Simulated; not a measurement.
# What Ba2Sn (model cell, started as cuprite) distorts into, part 2 of 3

Aim: this structure of Ba2Sn (model cell, started as cuprite) is to be tested for unstable modes, and one is followed downhill.

DFT PBEsol, scalar-relativistic, plane waves, PAW.

So far. Step 4 (The mode frozen in, largest atomic shift 0.6 Å): The run ends at a pressure of -1.29 GPa, with forces up to 1.0 eV/Å. Step 5 (Energy along the mode, all amplitudes (two of the runs …): The lowest of the steps tried is the last one, at 0.6 Å, 111 meV/atom below the parent; the bottom of the well need not coincide with a step.

The structure was built from a prototype and need not be the compound's stable phase.

## (6) Relaxation from the frozen mode

Starting from the lowest point found, all atoms and the cell are let go, so that strain and other modes of the same symmetry can join in.

input.yaml

```yaml
crystal:
  lattice:
    - [7.4793971907, 0.0, 0.0]
    - [0.0, 7.4793971907, 0.0]
    - [0.0, 0.0, 7.4793971907]
  atoms:
    - { symbol: Sn, position: [-0.0458759091, -0.0458759091, 0.0458759091] }
    - { symbol: Sn, position: [0.4541240909, 0.4541240909, 0.5458759091] }
    - { symbol: Ba, position: [0.2698283264, 0.2698283264, 0.1748402868] }
    - { symbol: Ba, position: [0.7144969396, 0.7144969396, 0.2855030604] }
    - { symbol: Ba, position: [0.8251597132, 0.2698283264, 0.7301716736] }
    - { symbol: Ba, position: [0.2698283264, 0.8251597132, 0.7301716736] }
kpoints:
  mp_grid: { grid: [4, 4, 4] }
hamiltonian:
  xc: pbesol
scf:
  occupations: { method: methfessel_paxton, width: 0.15 }
output:
  forces: true
  stress: true
  eigenvalues: true
  write_density: true
  write_potential: true
  elf: true
  volumetric_format: npy
relax:
  adjacent_minimum: "off"
  f_tol: 0.002
  max_steps: 120
  cell: { stress_tol: 0.03 }
```

Started as:

```bash
$ dft run input.yaml --threads 8 --pin off --max-ram 14336MiB --backend cpu --events-out ev --progress --plain --runs-dir out
```

Numbers of over 12 decimals in the logs are rounded to 6 here.

The log of the run:

```text
[...]
Crystal: 6 atoms, lattice volume = 418.408 Å³
Basis set: ecut = 420 eV, 8217 PW (Γ), exchange–correlation on 100×100×100 points (8 copies of the dense FFT grid, shifted against one another)
Bands: 41, of which v1, the nominal top of the filled ones, is band 34 counted from 1 (33 counted from 0)
Symmetry: 6 space group operations
[...]
k-points: 13 of 64 (time reversal used)
[...]
SCF iter   1: F=—  HF=-35349.898100 eV  |F-HF|=—  |Δ(HF+E_count)|=         —  Δρ=2.25e-3  dr2=8.37e-2  ethr=1.77e-3  ⟨swp⟩=10.4  Hψ=2697  notcnv=0
[...]
SCF iter   9: F=-35349.885149 eV  HF=-35349.885149 eV  |F-HF|=1.01e-9  |Δ(HF+E_count)|=   1.71e-8  S|Δr|=    0.00e0  Δρ=1.60e-6  dr2=2.06e-8  ethr=1.47e-10  ⟨swp⟩=18.1  Hψ=4861  notcnv=0
SCF 1 converged in 9 iterations: F = -35349.885149 eV  dr2 = 2.06e-8
[...]
relax step   1: F+E_penalty+E_count = -35349.88514901 eV  Δ(F+E_penalty+E_count) = +0.000e0 eV  max|allowed force component| = 5.972e-1 eV/Å  Δτ_max = 0.0000 Å  P = -1.295 GPa  Ω = 418.408 Å³  (9 SCF iters, dr2 threshold 1.00e-7 eV, accepted)
Crystal: 6 atoms, lattice volume = 396.233 Å³
Basis set: ecut = 420 eV, 7809 PW (Γ), exchange–correlation on 100×100×100 points (8 copies of the dense FFT grid, shifted against one another)
[...]
iter 1 solved again at ethr=3.42e-4 eV; its pass at ethr=3.10e-3 eV (dr2=2.33e-1 eV) is discarded
[...]
SCF iter   7: F=-35350.356081 eV  HF=-35350.356081 eV  |F-HF|=1.32e-8  |Δ(HF+E_count)|=   4.34e-7  S|Δr|=    0.00e0  Δρ=6.48e-6  dr2=2.86e-7  ethr=8.82e-10  ⟨swp⟩=15.9  Hψ=5228  notcnv=0
SCF 2 converged in 7 iterations: F = -35350.356081 eV  dr2 = 2.86e-7
relax step   2: F+E_penalty+E_count = -35350.35608119 eV  Δ(F+E_penalty+E_count) = -4.709e-1 eV  max|allowed force component| = 4.593e-1 eV/Å  Δτ_max = 0.1949 Å  P = -1.279 GPa  Ω = 396.233 Å³  energy of the carried Pulay correction = +4.289e-4 eV  (7 SCF iters, dr2 threshold 6.00e-7 eV, accepted)
Crystal: 6 atoms, lattice volume = 376.272 Å³
Basis set: ecut = 420 eV, 7249 PW (Γ), exchange–correlation on 100×100×100 points (8 copies of the dense FFT grid, shifted against one another)
[...]
SCF iter   7: F=-35350.744793 eV  HF=-35350.744793 eV  |F-HF|=7.17e-9  |Δ(HF+E_count)|=   3.87e-7  S|Δr|=    0.00e0  Δρ=5.23e-6  dr2=2.39e-7  ethr=8.82e-10  ⟨swp⟩=14.8  Hψ=5379  notcnv=0
SCF 3 converged in 7 iterations: F = -35350.744793 eV  dr2 = 2.39e-7
relax step   3: F+E_penalty+E_count = -35350.74479341 eV  Δ(F+E_penalty+E_count) = -3.887e-1 eV  max|allowed force component| = 4.490e-1 eV/Å  Δτ_max = 0.1945 Å  P = -1.239 GPa  Ω = 376.272 Å³  energy of the carried Pulay correction = +8.355e-4 eV  (7 SCF iters, dr2 threshold 6.00e-7 eV, accepted)
[... from here on, the SCF cycles and remarks between the steps are left out ...]
relax step   4: F+E_penalty+E_count = -35351.09767783 eV  Δ(F+E_penalty+E_count) = -3.529e-1 eV  max|allowed force component| = 3.875e-1 eV/Å  Δτ_max = 0.1941 Å  P = -1.194 GPa  Ω = 358.294 Å³  energy of the carried Pulay correction = +1.220e-3 eV  (7 SCF iters, dr2 threshold 6.00e-7 eV, accepted)
relax step   5: F+E_penalty+E_count = -35351.48408995 eV  Δ(F+E_penalty+E_count) = -3.864e-1 eV  max|allowed force component| = 2.756e-1 eV/Å  Δτ_max = 0.2000 Å  P = -0.849 GPa  Ω = 330.764 Å³  energy of the carried Pulay correction = +1.844e-3 eV  (7 SCF iters, dr2 threshold 6.00e-7 eV, accepted)
relax step   6: F+E_penalty+E_count = -35351.71722655 eV  Δ(F+E_penalty+E_count) = -2.331e-1 eV  max|allowed force component| = 1.929e-1 eV/Å  Δτ_max = 0.1093 Å  P = -0.179 GPa  Ω = 299.367 Å³  energy of the carried Pulay correction = +2.614e-3 eV  (7 SCF iters, dr2 threshold 6.00e-7 eV, accepted)
relax step   7: F+E_penalty+E_count = -35351.83679029 eV  Δ(F+E_penalty+E_count) = -1.196e-1 eV  max|allowed force component| = 1.142e-1 eV/Å  Δτ_max = 0.1497 Å  P = -0.043 GPa  Ω = 286.074 Å³  energy of the carried Pulay correction = +2.961e-3 eV  (7 SCF iters, dr2 threshold 6.00e-7 eV, accepted)
relax step   8: F+E_penalty+E_count = -35351.87266237 eV  Δ(F+E_penalty+E_count) = -3.587e-2 eV  max|allowed force component| = 1.566e-1 eV/Å  Δτ_max = 0.1926 Å  P = +0.270 GPa  Ω = 277.857 Å³  energy of the carried Pulay correction = +3.182e-3 eV  (7 SCF iters, dr2 threshold 6.00e-7 eV, accepted)
relax step   9: F+E_penalty+E_count = -35351.88418884 eV  Δ(F+E_penalty+E_count) = -1.153e-2 eV  max|allowed force component| = 2.301e-1 eV/Å  Δτ_max = 0.1218 Å  P = -0.095 GPa  Ω = 275.091 Å³  energy of the carried Pulay correction = +3.258e-3 eV  (7 SCF iters, dr2 threshold 6.00e-7 eV, accepted)
relax step  10: F+E_penalty+E_count = -35351.88954595 eV  Δ(F+E_penalty+E_count) = -5.357e-3 eV  max|allowed force component| = 1.797e-1 eV/Å  Δτ_max = 0.0624 Å  P = +0.050 GPa  Ω = 274.186 Å³  energy of the carried Pulay correction = +3.283e-3 eV  (6 SCF iters, dr2 threshold 6.00e-7 eV, accepted)
relax step  11: F+E_penalty+E_count = -35351.89797544 eV  Δ(F+E_penalty+E_count) = -8.429e-3 eV  max|allowed force component| = 1.850e-2 eV/Å  Δτ_max = 0.0435 Å  P = -0.009 GPa  Ω = 276.767 Å³  energy of the carried Pulay correction = +3.212e-3 eV  (6 SCF iters, dr2 threshold 6.00e-7 eV, accepted)
relax step  12: F+E_penalty+E_count = -35351.89814509 eV  Δ(F+E_penalty+E_count) = -1.696e-4 eV  max|allowed force component| = 3.274e-2 eV/Å  Δτ_max = 0.0452 Å  P = +0.109 GPa  Ω = 275.671 Å³  energy of the carried Pulay correction = +3.242e-3 eV  (7 SCF iters, dr2 threshold 2.14e-8 eV, accepted)
relax step  13: F+E_penalty+E_count = -35351.89912359 eV  Δ(F+E_penalty+E_count) = -9.785e-4 eV  max|allowed force component| = 2.183e-3 eV/Å  Δτ_max = 0.0171 Å  P = +0.022 GPa  Ω = 276.265 Å³  energy of the carried Pulay correction = +3.226e-3 eV  (6 SCF iters, dr2 threshold 6.70e-8 eV, accepted)
relax step  14: F+E_penalty+E_count = -35351.89914409 eV  Δ(F+E_penalty+E_count) = -2.050e-5 eV  max|allowed force component| = 1.313e-3 eV/Å  Δτ_max = 0.0014 Å  P = +0.010 GPa  Ω = 276.432 Å³  energy of the carried Pulay correction = +3.221e-3 eV  (6 SCF iters, dr2 threshold 2.98e-10 eV, accepted)
Basis set: ecut = 420 eV, 5391 PW (Γ), exchange–correlation on 90×90×90 points (8 copies of the dense FFT grid, shifted against one another)
[...]
SCF iter   1: F=—  HF=-35351.897903 eV  |F-HF|=—  |Δ(HF+E_count)|=         —  Δρ=6.84e-5  dr2=1.55e-6  ethr=1.71e-6  ⟨swp⟩=3.5  Hψ=4103  notcnv=0
eigensolver tolerance schedule: the retry pair's looser diagonalisation over-reported the residual by 751.21 of it (diagonalisation noise at 0.71 of the residual, at the tolerance the schedule requests for it); recorded, not acted on — ethr = c·dr2/N_el stays at c = 1.0e-1
[...]
SCF iter   2: F=—  HF=-35351.897871 eV  |F-HF|=—  |Δ(HF+E_count)|=   3.18e-5  S|Δr|=    0.00e0  Δρ=3.48e-5  dr2=3.75e-7  ethr=2.27e-9  ⟨swp⟩=3.0  Hψ=1030  notcnv=0
[...]
SCF iter   6: F=-35351.897873 eV  HF=-35351.897873 eV  |F-HF|=7.28e-12  |Δ(HF+E_count)|=  1.46e-11  S|Δr|=    0.00e0  Δρ=5.47e-8  dr2=2.01e-11  ethr=1.00e-12  ⟨swp⟩=7.7  Hψ=2966  notcnv=0
SCF 15 converged in 6 iterations: F = -35351.897873 eV  dr2 = 2.01e-11
relax step  15: F+E_penalty+E_count = -35351.89787313 eV  Δ(F+E_penalty+E_count) = +1.271e-3 eV  max|allowed force component| = 1.304e-3 eV/Å  Δτ_max = 0.0000 Å  P = +0.008 GPa  Ω = 276.432 Å³  stress off target by 8.72e-3 GPa  SCF on the basis re-selected at this cell (its energy is not comparable with the rows above)  (6 SCF iters)
basis re-selected at this cell: Δ(F+E_penalty+E_count) = +1.271e-3 eV, ΔP = -0.003 GPa vs the last step (what re-selecting the basis moved, of the pressure what is left beyond the Pulay correction that the steps carried, after the strain that the cell walked since its last selection, with what the two solves' SCF thresholds leave and, on support functions, any second-order correction that the steps lacked; it is no measure of the basis error at this ecutwfc). The dense FFT grid was sized anew with the basis: this SCF ran on 45×45×45 points, the steps before it on 50×50×50, so part of this shift can come from that change (see relax.cell in the input reference). [rest of the remark cut]
SCF converged after 6 iterations
[...]
Free energy (F): -35351.897873 eV
[...]
Internal energy: -35351.912932 eV  (E = F + TS)
E sigma→0 (E₀):  -35351.901638 eV
Entropy (-TS):   0.015059 eV (2.510 meV/atom)
Fermi energy:    6.959019 eV
Step filling:    the computed levels leave a gap of 0.0000 eV = 0.0 smearing widths at the electron count; against every level under it full and every level over it empty, smearing changes F+E_penalty+E_count by +5.680 meV and its σ→0 estimate by +1.915 meV
[...]
--- Forces (eV/Å), atoms counted from 1 ---
  atom   1  Sn    -0.00075388    -0.00075388     0.00075388
  atom   2  Sn    -0.00072851    -0.00072851     0.00072851
  atom   3  Ba     0.00032506     0.00032506     0.00047286
  atom   4  Ba     0.00130405     0.00130405    -0.00130405
  atom   5  Ba    -0.00047286     0.00032506    -0.00032506
  atom   6  Ba     0.00032506    -0.00047286    -0.00032506
  max |Σ_I F_I| component: 1.07e-6 eV/Å
--- Stress (GPa, compression-positive) ---
        0.007626       0.000546      -0.000546
        0.000546       0.007626      -0.000546
       -0.000546      -0.000546       0.007626
  P = ⅓ Tr σ = 0.0076 GPa (0.076 kbar)
--- Band table (eV; the first three rows and the last of 13) ---
  k-point 0: bands = [... 30 lower, 6.2618, 6.4619, 6.7688, 7.0031, 7.0031, 7.8136, 7.8136, 8.4221, ... 3 higher]
  k-point 1: bands = [... 30 lower, 6.0958, 6.4058, 6.7686, 6.8945, 7.4967, 7.8690, 7.9800, 8.0555, ... 3 higher]
  k-point 2: bands = [... 30 lower, 6.1498, 6.2706, 6.7969, 6.8412, 7.5797, 7.8770, 7.9998, 8.1340, ... 3 higher]
  k-point 12: bands = [... 30 lower, 5.4601, 6.1820, 6.7121, 6.7121, 7.1894, 8.0145, 8.0145, 8.2528, ... 3 higher]
--- Relaxed structure (14 steps of the walk, 14 accepted, 1 SCFs on fresh bases) ---
  F+E_penalty+E_count = -35351.89787313 eV   max|allowed force component| = 1.304e-3 eV/Å   (the final SCF, on the basis selected at the relaxed cell)
  cell:  # Å, volume = 276.4323 Å³
    - [6.563215, 0.582397, -0.582397]
    - [0.582397, 6.563215, -0.582397]
    - [-0.582397, -0.582397, 6.563215]
  atoms:
    - { symbol: Sn, position: [-0.049056, -0.049056, 0.049056] }
    - { symbol: Sn, position: [0.358071, 0.358071, 0.641929] }
    - { symbol: Ba, position: [0.307256, 0.307256, 0.141723] }
    - { symbol: Ba, position: [0.705757, 0.705757, 0.294243] }
    - { symbol: Ba, position: [0.858277, 0.307256, 0.692744] }
    - { symbol: Ba, position: [0.307256, 0.858277, 0.692744] }
```

Elapsed: 2.1 min, on 8 threads of Arm Neoverse N1, shared host; peak memory 1.1 GiB; 12 min of CPU time.

Step by step:

```
step  energy less that of the first step (eV)  largest force component (eV/Å)  pressure (GPa)  volume (Å³)
   1                                   0.0000                          0.5972           -1.29       418.41
   2                                  -0.4709                          0.4593           -1.28       396.23
   3                                  -0.8596                          0.4490           -1.24       376.27
   4                                  -1.2125                          0.3875           -1.19       358.29
   5                                  -1.5989                          0.2756           -0.85       330.76
   6                                  -1.8321                          0.1929           -0.18       299.37
   7                                  -1.9516                          0.1142           -0.04       286.07
   8                                  -1.9875                          0.1566            0.27       277.86
   9                                  -1.9990                          0.2301           -0.10       275.09
  10                                  -2.0044                          0.1797            0.05       274.19
  11                                  -2.0128                          0.0185           -0.01       276.77
  12                                  -2.0130                          0.0327            0.11       275.67
  13                                  -2.0140                          0.0022            0.02       276.27
  14                                  -2.0140                          0.0013            0.01       276.43
 15*                                  -2.0127                          0.0013            0.01       276.43
```

Relaxation steps marked * repeat the geometry before them on a plane-wave basis chosen anew for their cell, so energy and pressure can jump there.

Forces are held to the 6 operations that the run works with; a distortion that breaks them can't arise in this run.

```csv
cell as run,before,after,change
a (Å),7.479,6.615,-11.6 %
b (Å),7.479,6.615,-11.6 %
c (Å),7.479,6.615,-11.6 %
α (°),90.00,100.51,+11.7 %
β (°),90.00,100.51,+11.7 %
γ (°),90.00,79.49,-11.7 %
volume (Å³/atom),69.73,46.07,-33.9 %
```

The atoms that moved most (Å, as changes of fractional coordinates times the final cell):

```
atom      dx      dy      dz  length
 Sn2  -0.742  -0.742   0.742   1.286
 Ba3   0.287   0.287  -0.261   0.482
 Ba5   0.261   0.287  -0.287   0.482
 Ba6   0.287   0.261  -0.287   0.482
 Ba4  -0.068  -0.068   0.068   0.117
 Sn1  -0.025  -0.025   0.025   0.043
```

Final coordinates:

```cif
data_structure
_symmetry_space_group_name_H-M 'P 1'
_symmetry_Int_Tables_number 1
_cell_length_a 6.6147
_cell_length_b 6.6147
_cell_length_c 6.6147
_cell_angle_alpha 100.514
_cell_angle_beta 100.514
_cell_angle_gamma 79.486
_cell_volume 276.43
loop_
_atom_site_label
_atom_site_type_symbol
_atom_site_fract_x
_atom_site_fract_y
_atom_site_fract_z
_atom_site_occupancy
Sn1 Sn 0.95094 0.95094 0.04906 1
Sn2 Sn 0.35807 0.35807 0.64193 1
Ba3 Ba 0.30726 0.30726 0.14172 1
Ba4 Ba 0.70576 0.70576 0.29424 1
Ba5 Ba 0.85828 0.30726 0.69274 1
Ba6 Ba 0.30726 0.85828 0.69274 1
```

Numbers from this step:

```
pressure        : 0.007626 GPa
volume per atom : 46.07 Å³
```

Valence density in the ac plane at fractional y = 0.307, with atoms of Ba within 0.2 Å of it. It is the smooth field of the valence electrons, not physical close to the nuclei.

Values in e/Å³, 10 rows by 16 columns, each cell a mean:
```
0.1 0.1 0.1 0.2 0.3 0.3 0.2 0.1 0.1 0.0 0.0 0.0 0.1 0.1 0.1 0.1
0.3 0.1 0.1 0.1 0.2 0.2 0.2 0.2 0.1 0.1 0.1 0.1 0.4 0.8 0.9 0.7
0.7 0.2 0.1 0.2 0.5 1.6 2.1 1.1 0.3 0.2 0.2 0.6 1.2 0.9 0.9 1.3
0.4 0.2 0.2 0.4 1.8 6.2 6.9 2.3 0.5 0.2 0.2 0.7 1.2 1.0 1.1 1.1
0.1 0.1 0.1 0.3 0.9 2.1 1.8 0.7 0.2 0.1 0.1 0.3 0.6 0.7 0.6 0.3
0.0 0.1 0.1 0.1 0.2 0.2 0.2 0.2 0.1 0.1 0.1 0.1 0.1 0.1 0.1 0.0
0.0 0.0 0.1 0.1 0.3 0.4 0.3 0.2 0.1 0.0 0.0 0.0 0.0 0.0 0.0 0.0
0.0 0.1 0.2 0.8 1.1 1.2 1.2 0.6 0.2 0.0 0.0 0.0 0.0 0.0 0.0 0.0
0.1 0.1 0.6 1.3 0.8 0.6 1.3 0.8 0.2 0.0 0.0 0.0 0.0 0.0 0.0 0.0
0.1 0.1 0.4 1.0 1.2 1.1 0.8 0.3 0.1 0.0 0.0 0.0 0.0 0.0 0.0 0.0
```
Columns run along a (6.6 Å), rows up along c (6.6 Å). Atoms in or near the plane, at fractional coordinates: Ba at (0.31, 0.14), Ba at (0.86, 0.69).

Electrostatic potential energy in the ac plane at fractional y = 0.307, with atoms of Ba within 0.2 Å of it. With pseudopotentials it is smooth inside the atoms' cores, unlike the true potential.

Values in eV, 10 rows by 16 columns, each cell a mean:
```
  6   6   5   2   1   2   5   8  10  10  10   9   8   6   5   5
 -1   5   7   8   7   6   5   6   9   9   8   5  -4 -14 -18 -12
-11   4   8   6  -2  -5  -4  -7   1   7   5  -8 -27 -35 -35 -30
 -4   6   7   0  -6   9  10  -5  -3   6   3 -12 -29 -35 -34 -24
  6   9   8   2  -7  -5  -5  -4   5   8   6   0  -9 -13 -10  -1
 10  10  10   8   5   4   5   8   9  10   9   7   6   6   7   8
 10  10   8   5   1  -2  -1   4   7   9   9   9   9   9  10  10
  9   7   1 -14 -27 -30 -26 -11   3   7   9  10  10  10  10  10
  8   4  -9 -29 -36 -36 -32 -15   2   7   9  10  10  10  10  10
  8   4  -4 -20 -28 -26 -15  -1   6   9  10  10  10  10   9   9
```
Columns run along a (6.6 Å; values clipped at the 3rd and 97th percentile), rows up along c (6.6 Å). Atoms in or near the plane, at fractional coordinates: Ba at (0.31, 0.14), Ba at (0.86, 0.69).

ELF in the ac plane at fractional y = 0.307, with atoms of Ba within 0.2 Å of it. It is the smooth field of the valence electrons, not physical close to the nuclei.

Values, 10 rows by 16 columns, each cell a mean:
```
0.08 0.05 0.15 0.34 0.42 0.35 0.24 0.22 0.29 0.29 0.17 0.09 0.09 0.16 0.21 0.17
0.50 0.15 0.15 0.33 0.42 0.43 0.45 0.50 0.55 0.42 0.15 0.22 0.58 0.76 0.79 0.76
0.76 0.28 0.32 0.52 0.41 0.29 0.24 0.31 0.40 0.36 0.21 0.65 0.78 0.33 0.25 0.76
0.56 0.21 0.43 0.41 0.26 0.07 0.04 0.22 0.37 0.34 0.26 0.71 0.74 0.36 0.45 0.80
0.16 0.27 0.54 0.44 0.32 0.24 0.26 0.36 0.51 0.41 0.18 0.40 0.71 0.79 0.72 0.46
0.15 0.34 0.46 0.44 0.37 0.34 0.36 0.43 0.48 0.37 0.15 0.08 0.11 0.14 0.10 0.08
0.16 0.13 0.12 0.22 0.37 0.45 0.41 0.26 0.14 0.12 0.12 0.13 0.14 0.16 0.18 0.18
0.12 0.09 0.40 0.77 0.74 0.63 0.79 0.76 0.33 0.07 0.10 0.22 0.33 0.40 0.40 0.30
0.12 0.22 0.73 0.77 0.19 0.08 0.64 0.83 0.39 0.07 0.12 0.28 0.41 0.48 0.49 0.35
0.10 0.18 0.62 0.83 0.74 0.74 0.76 0.47 0.12 0.09 0.16 0.22 0.27 0.30 0.30 0.23
```
Columns run along a (6.6 Å), rows up along c (6.6 Å). Atoms in or near the plane, at fractional coordinates: Ba at (0.31, 0.14), Ba at (0.86, 0.69).

The distorted start has space group R3m; the relaxation ends in R3m.

(Continued in part 3 of 3.)

[Logs are printed without paths, hosts, clocks, repeated set-up lines and the standing remarks that a program may print on its own settings, such as how far it seeks lower states.]

[Hosts, paths, dates, database ids (printed as entryN), source tags and the programs' standing remarks are cut or masked in the printed files.]
